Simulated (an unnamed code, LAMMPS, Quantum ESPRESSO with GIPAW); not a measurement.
# Zr2Si10Ca2O26: from melt to NMR spectrum, part 3 of 3

LAMMPS, the unnamed code and Quantum ESPRESSO with GIPAW; PBEsol.

So far. Step 3 (Electric field gradients): Electrostatic potential energy in the bc plane at fractional x = 0.241, with atoms of Zr and Si and Ca and O within 0.2 Å of it. With pseudopotentials it is smooth inside the atoms' cores, unlike the true potential.

## 5. GIPAW: job nmr

Level of this step: DFT, PBEsol, plane-wave PAW (pslibrary 1.0.0 recipes), scalar-relativistic, GIPAW shieldings (Quantum ESPRESSO with GIPAW).

A weak, long-wave magnetic field induces currents, and the field that they make at each nucleus is its shielding.

Input file nmr.in:

```
&inputgipaw
  job = 'nmr'
  prefix = 'x'
  tmp_dir = './tmp/'
  restart_mode = 'from_scratch'
  verbosity = 'low'
  q_gipaw = 0.01
  spline_ps = .true.
  conv_threshold = 1.0d-12
  use_nmr_macroscopic_shape = .false.
  pawproj(1) = .true.
  pawproj(2) = .true.
  pawproj(3) = .true.
  pawproj(4) = .true.
/
```

Launch:

```console
$ mpirun -np 4 gipaw.x -in nmr.in > nmr.out
```

Output:

```text
[banner, memory and clock lines left out]
[a note of our patched build left out]

     Parallelizing q-star over 1 images

     IMPORTANT: XC functional enforced from input :
     Exchange-correlation= PBESOL
                           (   1   4  10   8   0   0   0)
     Any further DFT definition will be discarded
     Please, verify this is what you really want

     Check: negative core charge=   -0.000003
[...]
projs nearly linearly dependent: l=0  n1,n2= 1, 2  s=  0.99376748
[...]
projs nearly linearly dependent: l=0  n1,n2= 1, 2  s=  0.99168239
[...]
alpha_pv=     96.1652 eV

     spline_ps is .false., expect some extrapolation errors

     q-space interpolation up to    60.00 Rydberg

     GIPAW job: nmr
     NMR macroscopic correction: no
[...]
Computing the magnetic susceptibility     isolve=0    ethr=  0.1000E-11
     Starting from scratch
     k-point #    1 of     1      pool #  1

     End of magnetic susceptibility calculation

     f-sum rule (1st term):
          -232.2829          0.1817          0.2654
             0.1810       -232.3012          0.1330
             0.2672          0.1399       -232.3136

     f-sum rule (2nd term):
            -5.0267          0.0180         -0.0020
             0.0170         -5.0332         -0.0044
            -0.0027         -0.0043         -5.0062

     f-sum rule (should be  -237.4143):
          -237.3096          0.1997          0.2634
             0.1980       -237.3343          0.1285
             0.2645          0.1356       -237.3199

[... susceptibilities left out ...]
     Contributions to the NMR chemical shifts: -------------------------------

     Macroscopic shape contribution in ppm:                    0.00
             0.0000          0.0000          0.0000
             0.0000          0.0000          0.0000
             0.0000          0.0000          0.0000

     Core contribution in ppm:

     Atom  1  Zr  pos: (  0.236197  0.042842  0.199535)  core sigma:        3666.73
     Atom  2  Zr  pos: (  0.632225  0.552835  0.615494)  core sigma:        3666.73
     Atom  3  Si  pos: (  0.249842  0.415129  0.432909)  core sigma:         836.91
     Atom  4  Si  pos: (  0.561036  0.021153  0.929677)  core sigma:         836.91
     Atom  5  Si  pos: (  0.535378  0.983898  0.535048)  core sigma:         836.91
     Atom  6  Si  pos: (  0.909870  0.965879  0.505363)  core sigma:         836.91
     Atom  7  Si  pos: (  0.128215  0.737689  0.230294)  core sigma:         836.91
[...]
Atom 12  Si  pos: (  0.949770  0.259750  0.688152)  core sigma:         836.91
     Atom 13  Ca  pos: (  0.296757  0.823170  0.869162)  core sigma:        1264.01
     Atom 14  Ca  pos: (  0.285113  0.371661  0.828880)  core sigma:        1264.01
     Atom 15  O   pos: (  0.511390  0.040053  0.726416)  core sigma:         270.50
     Atom 16  O   pos: (  0.394686  0.090428  1.032949)  core sigma:         270.50
     Atom 17  O   pos: (  0.766072  0.343912  0.682092)  core sigma:         270.50
     Atom 18  O   pos: (  0.797943  0.639709  0.860474)  core sigma:         270.50
     Atom 19  O   pos: (  0.516889  0.789660  0.604451)  core sigma:         270.50
[...]
Atom 40  O   pos: (  0.584680  0.879766  0.960349)  core sigma:         270.50

     Bare contribution in ppm:

     Atom  1  Zr  pos: (  0.236197  0.042842  0.199535)  bare sigma:         -28.78
[...]
Atom  2  Zr  pos: (  0.632225  0.552835  0.615494)  bare sigma:         -24.31
[...]
Atom  3  Si  pos: (  0.249842  0.415129  0.432909)  bare sigma:         -26.34
[...]
Atom  4  Si  pos: (  0.561036  0.021153  0.929677)  bare sigma:         -25.78
[...]
Atom  5  Si  pos: (  0.535378  0.983898  0.535048)  bare sigma:         -25.94
[...]
Atom 16  O   pos: (  0.394686  0.090428  1.032949)  Total sigma:          62.63
[...]
O      16    anisotropy:    209.50    eta:    0.0372
[...]
Atom 17  O   pos: (  0.766072  0.343912  0.682092)  Total sigma:          47.90
[...]
O      17    anisotropy:    240.29    eta:    0.2261
[...]
Atom 18  O   pos: (  0.797943  0.639709  0.860474)  Total sigma:         159.17
[...]
O      18    anisotropy:     52.71    eta:    0.5225
[...]
Atom 19  O   pos: (  0.516889  0.789660  0.604451)  Total sigma:          50.92
[...]
O      19    anisotropy:    225.02    eta:    0.2868
[...]
Atom 20  O   pos: (  0.052174  0.910056  0.327094)  Total sigma:         170.43
[...]
O      20    anisotropy:     71.33    eta:    0.5791
[...]
Atom 21  O   pos: (  0.813411  0.372546  0.102449)  Total sigma:         211.42
[...]
O      21    anisotropy:     82.27    eta:    0.0799
[...]
Atom 22  O   pos: (  0.489107  0.568334  0.883322)  Total sigma:         128.90
[...]
O      22    anisotropy:     34.57    eta:    0.4125
[...]
Atom 23  O   pos: (  0.736216  0.105716  0.988661)  Total sigma:         210.73
[...]
O      23    anisotropy:     85.08    eta:    0.2096
[...]
Atom 24  O   pos: (  0.960898  0.069086  0.612784)  Total sigma:         196.79
[...]
O      24    anisotropy:     61.26    eta:    0.0686
[...]
Atom 25  O   pos: (  0.259993  0.833868  0.105369)  Total sigma:          82.47
[...]
O      25    anisotropy:     74.59    eta:    0.3571
[...]
Atom 26  O   pos: (  0.260234  0.287049  0.274365)  Total sigma:          34.13
[...]
O      26    anisotropy:    252.66    eta:    0.7345
[...]
Atom 27  O   pos: (  0.416760  0.424534  0.558910)  Total sigma:          37.61
[...]
O      27    anisotropy:    204.03    eta:    0.0212
[...]
Atom 28  O   pos: (  0.751767  0.538966  0.397882)  Total sigma:          18.28
[...]
O      28    anisotropy:    317.16    eta:    0.2601
[...]
Atom 29  O   pos: (  1.019391  0.253292  0.888118)  Total sigma:         173.31
[...]
O      29    anisotropy:     36.74    eta:    0.5291
[...]
Atom 30  O   pos: (  0.211398  0.608513  0.368199)  Total sigma:         201.04
[...]
O      30    anisotropy:     84.68    eta:    0.0592
[...]
Atom 31  O   pos: (  0.389058  1.041726  0.405038)  Total sigma:          60.28
[...]
O      31    anisotropy:    255.58    eta:    0.3678
[...]
Atom 32  O   pos: (  0.136245  0.601211  0.789262)  Total sigma:          62.18
[...]
O      32    anisotropy:     84.09    eta:    0.9066
[...]
Atom 33  O   pos: (  0.974078  0.657786  0.165001)  Total sigma:         191.71
[...]
O      33    anisotropy:     72.83    eta:    0.2210
[...]
Atom 34  O   pos: (  0.903306  0.788187  0.611197)  Total sigma:         162.89
[...]
O      34    anisotropy:     60.99    eta:    0.1729
[...]
Atom 35  O   pos: (  1.007665  0.108749  0.127866)  Total sigma:          23.77
[...]
O      35    anisotropy:    262.48    eta:    0.2122
[...]
Atom 36  O   pos: (  0.638223  0.654158  0.119085)  Total sigma:         184.56
[...]
O      36    anisotropy:     66.77    eta:    0.2975
[...]
Atom 37  O   pos: (  0.104346  0.342444  0.565810)  Total sigma:         192.74
[...]
O      37    anisotropy:     44.03    eta:    0.4156
[...]
Atom 38  O   pos: (  1.024179  0.919334  0.899022)  Total sigma:          71.95
[...]
O      38    anisotropy:    124.16    eta:    0.8154
[...]
Atom 39  O   pos: (  0.719621  1.007224  0.438364)  Total sigma:         186.90
[...]
O      39    anisotropy:     58.76    eta:    0.7404
[...]
Atom 40  O   pos: (  0.584680  0.879766  0.960349)  Total sigma:         180.78
[...]
O      40    anisotropy:     47.55    eta:    0.5089
[...]
```

This build of gipaw.x prints that it isn't audited and that its numbers are no references by themselves.

The f-sum rule, a check on cutoff and mesh, is missed by at most 0.10 electrons on its diagonal, or 0.003 an atom. Its off-diagonal terms don't vanish on a single k-point.

## 6. NMR parameters atom by atom

A spectrum shows classes of sites and no single atoms, so each atom is labelled by its neighbours.

The shieldings hold no macroscopic shape term. Neighbours count within bond cut-offs, each next neighbour once, also across a shared edge; Qn counts bridges to any network cation, and angles are those at anions between two network cations; modifiers count anions within a fixed reach (Li 2.6, Na and Ca 3.0, Sr 3.2, Ba 3.4, K 3.45 Å to O), and bonds to H stay out of an anion's mean; (×n) marks like atoms. Qn is a tetrahedron with n bridging anions; a number in brackets is a coordination number. C_Q is for 17O, 43Ca and 91Zr.

```csv
atom,surroundings,further,mean bond (Å),bridge angle (°),σ_iso (ppm),span (ppm),C_Q (MHz),η_Q
Zr1,Zr[6],next 6 Si (an anion bridges three) (a shared edge),2.140,141,1619,420,-68.7,0.42
Zr2,Zr[6],next 6 Si (an anion bridges three) (a shared edge),2.148,139,1679,386,63.1,0.61
Si3,Q4,"next 2 Si, 2 Zr",1.634,152,431.3,66.9,-,-
Si4,Q4,"next 3 Si, 1 Zr",1.628,155,436.4,55.7,-,-
Si5,Q4,"next 2 Si, 2 Zr",1.645,144,424.2,76.2,-,-
Si6,Q4,"next 4 Si, 1 Zr (an anion bridges three)",1.623,138,419.0,22.2,-,-
Si7,Q4,"next 3 Si, 1 Zr (an anion bridges three) (a shared edge)",1.633,133,419.3,80.3,-,-
Si8,Q4,"next 3 Si, 1 Zr",1.629,156,441.0,57.2,-,-
Si9,Q4,"next 3 Si, 1 Zr",1.619,150,432.3,28.8,-,-
Si10,Q4,"next 3 Si, 1 Zr (an anion bridges three) (a shared edge)",1.618,130,417.9,83.1,-,-
Si11,Q2,"next 2 Si, 1 Zr (an anion bridges three)",1.635,129,404.2,108.1,-,-
Si12,Q4,"next 3 Si, 1 Zr",1.626,148,430.6,69.4,-,-
Ca13,Ca[6],-,2.404,-,1040,143,4.97,0.84
Ca14,Ca[6],-,2.433,-,1108,85,-3.79,0.71
O15,bridging Si-O-Si,-,1.675,139,182.7,-,-5.90,0.18
O16,bridging Si-O-Zr,near 1 Ca,1.858,138,62.6,-,-3.27,0.41
O17,bridging Si-O-Zr,-,1.805,145,47.9,-,-3.65,0.39
O18,O on 3 (SiSiZr),-,1.912,-,159.2,-,-4.11,0.90
O19,bridging Si-O-Zr,near 1 Ca,1.851,145,50.9,-,-3.12,0.38
O20,O on 3 (SiSiZr),-,1.926,-,170.4,-,-4.82,0.90
O21,bridging Si-O-Si,-,1.616,165,211.4,-,-6.38,0.07
O22,bridging Si-O-Zr,near 2 Ca,2.003,96,128.9,-,-2.79,0.49
O23,bridging Si-O-Si,-,1.615,177,210.7,-,-6.91,0.14
O24,bridging Si-O-Si,-,1.611,155,196.8,-,-6.06,0.00
O25,bridging Si-O-Zr,near 1 Ca,1.921,105,82.5,-,-3.38,0.57
O26,bridging Si-O-Zr,-,1.812,145,34.1,-,-3.52,0.27
O27,bridging Si-O-Zr,near 1 Ca,1.834,145,37.6,-,-3.80,0.42
O28,bridging Si-O-Zr,-,1.777,163,18.3,-,-3.56,0.18
O29,bridging Si-O-Si,near 1 Ca,1.666,127,173.3,-,-4.94,0.75
O30,bridging Si-O-Si,-,1.628,150,201.0,-,-6.30,0.05
O31,bridging Si-O-Zr,-,1.827,163,60.3,-,-4.18,0.15
O32,non-bridging Si-O,near 2 Ca,1.610,-,62.2,-,-3.09,0.38
O33,bridging Si-O-Si,-,1.631,143,191.7,-,-5.85,0.28
O34,bridging Si-O-Si,-,1.651,129,162.9,-,-4.56,0.64
O35,bridging Si-O-Zr,-,1.795,153,23.8,-,-4.19,0.12
O36,bridging Si-O-Si,-,1.615,127,184.6,-,-4.72,0.45
O37,bridging Si-O-Si,near 1 Ca,1.643,166,192.7,-,-6.29,0.36
O38,non-bridging Si-O,near 1 Ca,1.579,-,71.9,-,-2.53,0.78
O39,bridging Si-O-Si,-,1.633,130,186.9,-,-5.38,0.42
O40,bridging Si-O-Si,near 1 Ca,1.626,166,180.8,-,-6.10,0.25
```

Gathered by surroundings (P_Q = |C_Q| (1 + η²/3)^½):

```csv
nucleus,surroundings,atoms,scale,mean (ppm),range (ppm),mean P_Q (MHz)
29Si,Q2,1,σ_iso,404.2,-,-
29Si,Q4,9,σ_iso,428.0,417.9 to 441.0,-
17O,bridging Si-O-Zr,10,σ_iso,54.7,18.3 to 128.9,3.62
17O,non-bridging Si-O,2,σ_iso,67.1,62.2 to 71.9,2.97
17O,O on 3 (SiSiZr),2,σ_iso,164.8,159.2 to 170.4,5.03
17O,bridging Si-O-Si,12,σ_iso,189.6,162.9 to 211.4,5.90
43Ca,Ca[6],2,σ_iso,1074,1040 to 1108,4.81
91Zr,Zr[6],2,σ_iso,1649,1619 to 1679,68.85
```

## 7. A run with a fault

Changes to nmr.in since step 5:

```diff
@@ -1,3 +1,3 @@
 &inputgipaw
-  job = 'nmr'
+  job = 'shielding'
   prefix = 'x'
```

Output:

```text
[banner, memory and clock lines left out]
[a note of our patched build left out]

     Parallelizing q-star over 1 images

     IMPORTANT: XC functional enforced from input :
     Exchange-correlation= PBESOL
                           (   1   4  10   8   0   0   0)
     Any further DFT definition will be discarded
     Please, verify this is what you really want

     Check: negative core charge=   -0.000003
[...]
projs nearly linearly dependent: l=0  n1,n2= 1, 2  s=  0.99376748
[...]
projs nearly linearly dependent: l=0  n1,n2= 1, 2  s=  0.99168239
[...]
alpha_pv=     96.1652 eV

     spline_ps is .false., expect some extrapolation errors

     q-space interpolation up to    60.00 Rydberg

     GIPAW job: shielding

     Error in routine gipaw_main:
     wrong or undefined job in input

     stopping ...
```

The program stopped with an error message. The fault: an unknown job.

## 8. What came out

| Item | Value |
| --- | --- |
| non-bridging anions per network cation | 0.17 |
| 29Si in Q2 | 1 atom, mean σ_iso 404.2 ppm |
| 29Si in Q4 | 9 atoms, mean σ_iso 428.0 ppm |
| 17O, bridging Si-O-Zr | 10 atoms, mean σ_iso 54.7 ppm, mean P_Q 3.62 MHz |
| 17O, non-bridging Si-O | 2 atoms, mean σ_iso 67.1 ppm, mean P_Q 2.97 MHz |
| 17O, O on 3 (SiSiZr) | 2 atoms, mean σ_iso 164.8 ppm, mean P_Q 5.03 MHz |
| 17O, bridging Si-O-Si | 12 atoms, mean σ_iso 189.6 ppm, mean P_Q 5.90 MHz |
| 43Ca, Ca with 6 neighbours | 2 atoms, mean σ_iso 1074 ppm, mean P_Q 4.81 MHz |
| 91Zr, Zr with 6 neighbours | 2 atoms, mean σ_iso 1649 ppm, mean P_Q 68.85 MHz |

The 40 atoms fall into 8 classes of surroundings; 29Si covers σ_iso 404.2 to 441.0 ppm over Q2 and Q4. The mean 29Si shift (read from the shieldings) falls with the number of bridging anions, by 12 ppm per bridge from Q2 to Q4, the order on which Qn assignments rest, though the sites also differ in their next neighbours, which move the shift too. Non-bridging oxygens have smaller couplings than bridging ones (mean P_Q 3.0 against 4.9 MHz), as their bonds to the modifiers are more ionic. Over the 9 sites of class Q4, σ_iso rises with the mean bridging angle, by 0.83 ppm for each degree (correlation +0.95). The cell shrank by 1.2 % in volume. A cell this small, quenched at 10 K/ps, samples local units but gives no reliable shares of them. Strain and the lack of motion tend to raise the couplings of tetrahedral and modifier sites above measured ones. In tests on four oxide crystals this set-up gave field gradients 4 to 9 % above those of a second PAW code at oxygen, and 6 % below at Al in corundum. Semilocal functionals place the empty d states of Ca and Zr too low, which deshields neighbouring O and F too much. The response used a single k-point, (¼, ¼, ¼). In tests on three oxide cells of about 25 atoms that left errors of 1 to 3.5 ppm on Si and Al, under 1 ppm on B, Li and H and 5 to 12 ppm on O (r.m.s., against a shifted 2×2×2 mesh); other nuclei were not tested. Spans missed by up to 10 ppm on Si and Al and by tens of ppm on O, so none are given for anions.

[Banner, clock, file and message-heading lines were taken out of the pw.x and gipaw.x logs.]

[Logs are printed without paths, hosts, clocks, repeated set-up lines and the standing remarks that a program may print on its own settings, such as how far it seeks lower states.]

[Hosts, paths, dates, database ids (printed as entryN), source tags and the programs' standing remarks are cut or masked in the printed files.]

[Where a shifted k mesh is named, it is that of the shielding runs; field gradients and relaxations by the unnamed code can have run on the unshifted mesh.]

[This study's Quantum ESPRESSO runs used a patched development version (8.0dev).]
